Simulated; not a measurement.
**Te2Mo monolayer (2H): phonon inputs changed**

Aim: a phonon run on Te2Mo monolayer (2H) at the usual settings, then tests of other inputs against it.

Calculated with an electronic-structure code; DFT PBEsol, scalar-relativistic, plane waves, PAW.

Most raw output is cut from this account.

## (1) Starting point

The cell holds 3 atoms: 1 Mo and 2 Te. Cell: a = 3.491 Å, b = 3.491 Å, c = 31.000 Å, α = 90.0°, β = 90.0°, γ = 120.0°. Vacuum lies along c.

Structure file:

```cif
data_structure
_symmetry_space_group_name_H-M 'P 1'
_symmetry_Int_Tables_number 1
_cell_length_a 3.4910
_cell_length_b 3.4910
_cell_length_c 31.0000
_cell_angle_alpha 90.000
_cell_angle_beta 90.000
_cell_angle_gamma 120.000
_cell_volume 327.19
loop_
_atom_site_label
_atom_site_type_symbol
_atom_site_fract_x
_atom_site_fract_y
_atom_site_fract_z
_atom_site_occupancy
Mo1 Mo 0.33333 0.66667 0.32258 1
Te2 Te 0.66667 0.33333 0.38076 1
Te3 Te 0.66667 0.33333 0.26441 1
```

## (2) Modes at Γ

The cell comes from relaxations at this level that are not shown. The zone centre comes first: it holds the modes that light can see, as far as symmetry allows. The response to a homogeneous field gives the Born charges and the dielectric tensor, and its change with displacement the Raman tensors.

The input, input.yaml:

```yaml
crystal:
  lattice:
    - [3.4910244556, 0.0, 0.0]
    - [-1.7455122278, 3.0233158638, 0.0]
    - [0.0, 0.0, 31.0]
  atoms:
    - { symbol: Mo, position: [0.3333333333, 0.6666666667, 0.3225806452] }
    - { symbol: Te, position: [0.6666666667, 0.3333333333, 0.3807550783] }
    - { symbol: Te, position: [0.6666666667, 0.3333333333, 0.2644062121] }
  periodic: [true, true, false]
kpoints:
  mp_grid: { grid: [12, 12, 1] }
hamiltonian:
  xc: pbesol
scf:
  occupations: { method: fixed }
output:
  eigenvalues: true
phonons:
  method: dfpt
  dielectric: true
  raman: true
```

Launch:

```console
$ dft run input.yaml --threads 8 --pin off --max-ram 14336MiB --backend cpu --events-out ev --progress --plain --runs-dir out
```

The job ended after 14 min (8 threads of AMD EPYC 7R43, shared host; peak memory 3.6 GiB; 1.6 h of CPU time).

Numbers from this step:

* gap on the k-mesh: 1.203 eV
* sum-rule residual before enforcement: 2.77e-4 eV/Å²
* miss of the charge sum rule: 0.001597 e
* estimated error of the dielectric tensor: 0.01658
* estimated error of the Born charges: 0.01787 e
* point group: -6m2
* area per atom: 3.518 Å²
* highest optical mode at the zone centre (no LO-TO term): 295.3 cm⁻¹
* lowest optical zone-centre mode: 118.2 cm⁻¹
* largest Born charge (third of the trace): -2.261 e

Without the LO-TO term. Patterns of degenerate modes are one choice out of their space. The modes at Γ (shares of kinetic energy by element, %):

| mode | frequency (cm⁻¹) | symmetry | Mo % | Te % |
| --- | --- | --- | --- | --- |
| 1 | 0.0 | acoustic | 27 | 73 |
| 2 | 0.0 | acoustic | 27 | 73 |
| 3 | 0.0 | acoustic | 27 | 73 |
| 4 | 118.2 | E'' | 0 | 100 |
| 5 | 118.2 | E'' | 0 | 100 |
| 6 | 173.3 | A1' | 0 | 100 |
| 7 | 238.2 | E' | 73 | 27 |
| 8 | 238.2 | E' | 73 | 27 |
| 9 | 295.3 | A2'' | 73 | 27 |

Displacements in mode 5 (118.2 cm⁻¹), the largest set to 1:
```
Mo1  0.00  0.00  0.00
Te2 -1.00  0.15  0.00
Te3  1.00 -0.15  0.00
```

Displacements in mode 7 (238.2 cm⁻¹), the largest set to 1:
```
Mo1  1.00  0.00  0.00
Te2 -0.38  0.00  0.00
Te3 -0.38  0.00  0.00
```

Before it was imposed, the acoustic sum rule was missed by 2.8e-4 eV/Å² and the charge sum rule by 0.0016 e. Small misses are needed for a sound result but don't prove that mesh and cutoff are converged. The lowest optical mode is real, 118 cm⁻¹.

## (3) Phonons on a q mesh

Stability and thermal properties need the whole zone. Linear response on a 4×4×1 q mesh gives force constants as far as a supercell of that size would, and the tensors from the zone-centre run are typed in so that the long-range dipole term is interpolated apart.

input.yaml, the sections that differ from step 2:

```yaml
phonons:
  method: dfpt
  qmesh: [4, 4, 1]
  temperatures: { t_max: 1000, t_step: 50 }
  qpath:
    path:
      - [0.0, 0.0, 0.0]
      - [0.5, 0.0, 0.0]
      - [0.33333333, 0.33333333, 0.0]
      - [0.0, 0.0, 0.0]
    npoints: 10
  isolated: true
  non_analytic_term:
    high_frequency_dielectric_tensor: [[5.1464, 0.0, 0.0], [0.0, 5.1464, 0.0], [0.0, 0.0, 1.203]]
    born_effective_charges:
      - { species: Mo, tensor: [[-3.3123, 0.0, 0.0], [0.0, -3.3123, 0.0], [0.0, 0.0, -0.159]] }
      - { species: Te, tensor: [[1.6562, 0.0, 0.0], [0.0, 1.6562, 0.0], [0.0, 0.0, 0.0795]] }
      - { species: Te, tensor: [[1.6562, 0.0, 0.0], [0.0, 1.6562, 0.0], [0.0, 0.0, 0.0795]] }
    source: "zone-centre run at this cell"
# crystal, kpoints, hamiltonian, scf, output: as in step 2
```

The job ended after 4.5 min (8 threads; peak memory 3.2 GiB; 34 min of CPU time).

This step gave:

- sum-rule residual before enforcement: 8.05e-5 eV/Å²
- lowest frequency on the path: 0 cm⁻¹
- highest frequency on the path or at a solved wavevector: 295.3 cm⁻¹
- mean frequency: 159.1 cm⁻¹
- lowest mode on the q mesh (acoustic modes at Γ apart): 53.63 cm⁻¹
- zero-point energy per atom: 29.58 meV
- heat capacity at 300 K: 23.54 J/(mol atoms K)
- vibrational entropy at 300 K: 35.69 J/(mol atoms K)
- edges of the widest gap between branches, on path and mesh: 173.3, 225.5 cm⁻¹

Frequencies (cm⁻¹) solved at each irreducible wavevector; negative means imaginary. Frequencies by wavevector, by row:

| q in reciprocal lattice units | star | mode 1 | mode 2 | mode 3 | mode 4 | mode 5 | mode 6 | mode 7 | mode 8 | mode 9 |
| --- | --- | --- | --- | --- | --- | --- | --- | --- | --- | --- |
| 0 0 0 | 1 | 0 | 0 | 0 | 118.2 | 118.2 | 173.3 | 238.2 | 238.2 | 295.3 |
| 0 0.25 0 | 6 | 53.6 | 59.4 | 92.9 | 126.1 | 145.2 | 160.8 | 240 | 247 | 278.8 |
| 0 -0.5 0 | 3 | 76.9 | 102.2 | 104.8 | 132.3 | 152.2 | 162.7 | 235.5 | 245.3 | 262.7 |
| 0.25 0.25 0 | 6 | 77.8 | 94.3 | 102.6 | 142.8 | 150.6 | 155.6 | 228.8 | 255.4 | 263.1 |

Symmetry leaves 4 wavevectors to solve. The lowest mode among them, the acoustic zeros apart, lies at q = (0, 0.25, 0) and is real, 53.6 cm⁻¹.

## (4) Test: Fermi-Dirac smearing 1 eV

The change under test: Fermi-Dirac smearing 1 eV. Smearing changes how the states near the Fermi level or the gap screen a displacement. Against the base run the input also has a 2×2×1 q mesh, no typed dielectric and Born tensors and a cap on SCF iterations.

input.yaml, the sections that differ from step 3:

```yaml
scf:
  occupations: { method: fermi_dirac, width: 1.0 }
  max_iter: 50
phonons:
  method: dfpt
  qmesh: [2, 2, 1]
  temperatures: { t_max: 1000, t_step: 50 }
  qpath:
    path:
      - [0.0, 0.0, 0.0]
      - [0.5, 0.0, 0.0]
      - [0.33333333, 0.33333333, 0.0]
      - [0.0, 0.0, 0.0]
    npoints: 10
# crystal, kpoints, hamiltonian, output: as in step 3
```

Wall time 9 s (8 threads); peak memory 1.4 GiB.

Residual by cycle:

cycle, log10 residual and a bar from the least value:
```
        1       -0.7 ##############################
        2       -1.8 ###########################
        3       -2.5 #########################
        4       -3.7 ######################
        5       -5.4 #################
        6       -6.8 #############
        7       -8.1 #########
        8       -9.8 ####
        9      -11.2
```

The run ended with an error.

After 9 cycles the residual stands at 6.6e-12.

The program's message: “refused after 9 iterations: slab_electrons_in_vacuum = 2.01e-4 (threshold 1.00e-6); electrons that its smearing lays highest leave the slab for the vacuum on both its sides, from a quarter of the vect …”

The fault put into the input: a smearing of electronvolts.

## (5) Test: SCF threshold 1e-07 eV

The change under test: SCF threshold 1e-07 eV. Left out, the threshold of a response run is 1e-10 eV or tighter, since second derivatives need a tighter ground state than energies do; the typed value is looser. Against the base run the input also has a 2×2×1 q mesh and its own field response in place of the typed tensors.

Edit input.yaml of step 4 so:

```diff
@@ -15,4 +15,4 @@
 scf:
-  occupations: { method: fermi_dirac, width: 1.0 }
-  max_iter: 50
+  occupations: { method: fixed }
+  convergence: { dr2_threshold: 1.0e-07 }
 output:
@@ -21,2 +21,3 @@
   method: dfpt
+  dielectric: true
   qmesh: [2, 2, 1]
@@ -30 +31,2 @@
     npoints: 10
+  isolated: true
```

It took 2.2 min on 8 threads; peak memory 2.2 GiB.

This step gave:

| Property | Result |
| --- | --- |
| sum-rule residual before enforcement | 0.003963 eV/Å² |
| miss of the charge sum rule | 0.002505 e |
| estimated error of the dielectric tensor | 0.01657 |
| estimated error of the Born charges | 0.02800 e |
| mean frequency | 158.8 cm⁻¹ |
| lowest mode on the q mesh (acoustic modes at Γ apart) | 76.92 cm⁻¹ |
| vibrational entropy at 300 K | 35.51 J/(mol atoms K) |
| edges of the widest gap between branches, on path and mesh | 173.3, 233.2 cm⁻¹ |

Frequencies (cm⁻¹) solved at each irreducible wavevector; negative means imaginary. Frequencies by wavevector, by row:

| q in reciprocal lattice units | star | mode 1 | mode 2 | mode 3 | mode 4 | mode 5 | mode 6 | mode 7 | mode 8 | mode 9 |
| --- | --- | --- | --- | --- | --- | --- | --- | --- | --- | --- |
| 0 0 0 | 1 | 0 | 0 | 0 | 118.2 | 118.2 | 173.3 | 238.2 | 238.2 | 295.3 |
| 0 -0.5 0 | 3 | 76.9 | 102.2 | 104.8 | 132.3 | 152.2 | 162.7 | 235.5 | 245.3 | 262.7 |

Without the LO-TO term. Patterns of degenerate modes are one choice out of their space. The modes at Γ (shares of kinetic energy by element, %):

(Unchanged from step 2.)

With SCF threshold 1e-07 eV the modes at Γ move by less than 0.1 cm⁻¹.

## (6) Test: Fermi-Dirac smearing 0.25 eV

The change under test: Fermi-Dirac smearing 0.25 eV. Smearing changes how the states near the Fermi level or the gap screen a displacement. Against the base run the input also has a 2×2×1 q mesh and no typed dielectric and Born tensors.

Edit input.yaml of step 5 so:

```diff
@@ -15,4 +15,3 @@
 scf:
-  occupations: { method: fixed }
-  convergence: { dr2_threshold: 1.0e-07 }
+  occupations: { method: fermi_dirac, width: 0.25 }
 output:
@@ -21,3 +20,2 @@
   method: dfpt
-  dielectric: true
   qmesh: [2, 2, 1]
@@ -31,2 +29 @@
     npoints: 10
-  isolated: true
```

Elapsed: 1.7 min, on 8 threads; peak memory 2 GiB.

This step gave:

```
gap on the k-mesh                                          : 1.209 eV
sum-rule residual before enforcement                       : 6.84e-4 eV/Å²
highest frequency on the path or at a solved wavevector    : 289.4 cm⁻¹
mean frequency                                             : 155 cm⁻¹
highest optical mode at the zone centre (no LO-TO term)    : 289.4 cm⁻¹
lowest optical zone-centre mode                            : 116.9 cm⁻¹
lowest mode on the q mesh (acoustic modes at Γ apart)      : 75.21 cm⁻¹
zero-point energy per atom                                 : 28.81 meV
heat capacity at 300 K                                     : 23.61 J/(mol atoms K)
vibrational entropy at 300 K                               : 36.21 J/(mol atoms K)
edges of the widest gap between branches, on path and mesh : 170.1, 224.7 cm⁻¹
```

Frequencies (cm⁻¹) solved at each irreducible wavevector; negative means imaginary. Frequencies by wavevector, by row:

| q in reciprocal lattice units | star | mode 1 | mode 2 | mode 3 | mode 4 | mode 5 | mode 6 | mode 7 | mode 8 | mode 9 |
| --- | --- | --- | --- | --- | --- | --- | --- | --- | --- | --- |
| 0 0 0 | 1 | 0 | 0 | 0 | 116.9 | 116.9 | 170.1 | 235.2 | 235.2 | 289.4 |
| 0 -0.5 0 | 3 | 75.2 | 89.6 | 103.4 | 131 | 151.2 | 161.5 | 230.4 | 235.1 | 258.3 |

Without the LO-TO term. Patterns of degenerate modes are one choice out of their space. Modes at Γ, with each element's share of the kinetic energy:

| mode | frequency (cm⁻¹) | symmetry | Mo % | Te % |
| --- | --- | --- | --- | --- |
| 1 | 0.0 | acoustic | 27 | 73 |
| 2 | 0.0 | acoustic | 27 | 73 |
| 3 | 0.0 | acoustic | 27 | 73 |
| 4 | 116.9 | E'' | 0 | 100 |
| 5 | 116.9 | E'' | 0 | 100 |
| 6 | 170.1 | A1' | 0 | 100 |
| 7 | 235.2 | E' | 73 | 27 |
| 8 | 235.2 | E' | 73 | 27 |
| 9 | 289.4 | A2'' | 73 | 27 |

With Fermi-Dirac smearing 0.25 eV the modes at Γ move by up to 5.9 cm⁻¹.

## (7) Outcome

```json
{
 "highest optical mode at the zone centre (no LO-TO term), base": "295 cm⁻¹",
 "lowest optical zone-centre mode, base": "118 cm⁻¹",
 "highest optical mode at the zone centre (no LO-TO term), SCF threshold 1e-07 eV": "295 cm⁻¹",
 "lowest optical zone-centre mode, SCF threshold 1e-07 eV": "118 cm⁻¹",
 "highest optical mode at the zone centre (no LO-TO term), Fermi-Dirac smearing 0.25 eV": "289 cm⁻¹",
 "lowest optical zone-centre mode, Fermi-Dirac smearing 0.25 eV": "117 cm⁻¹"
}
```

**Reading.** Of the tests that ran, the largest move (5.9 cm⁻¹) comes with Fermi-Dirac smearing 0.25 eV. With Fermi-Dirac smearing 1 eV the run ended with an error: a smearing of electronvolts. With SCF threshold 1e-07 eV the modes at Γ move by less than 0.1 cm⁻¹. With Fermi-Dirac smearing 0.25 eV the modes at Γ move by up to 5.9 cm⁻¹. In a sheet or slab the interpolated bending branch near Γ is rough, since the rotational sum rule isn't imposed. Dielectric tensors refer to the cell with its vacuum. Spin-orbit coupling is left out, which can matter for the heavy elements here. The starting cell was built on a prototype and not taken from a measurement. These are harmonic frequencies at zero temperature: anharmonic shifts, linewidths and thermal expansion are left out.

[Logs are printed without paths, hosts, clocks, repeated set-up lines and the standing remarks that a program may print on its own settings, such as how far it seeks lower states.]

[Hosts, paths, dates, database ids (printed as entryN), source tags and the programs' standing remarks are cut or masked in the printed files.]
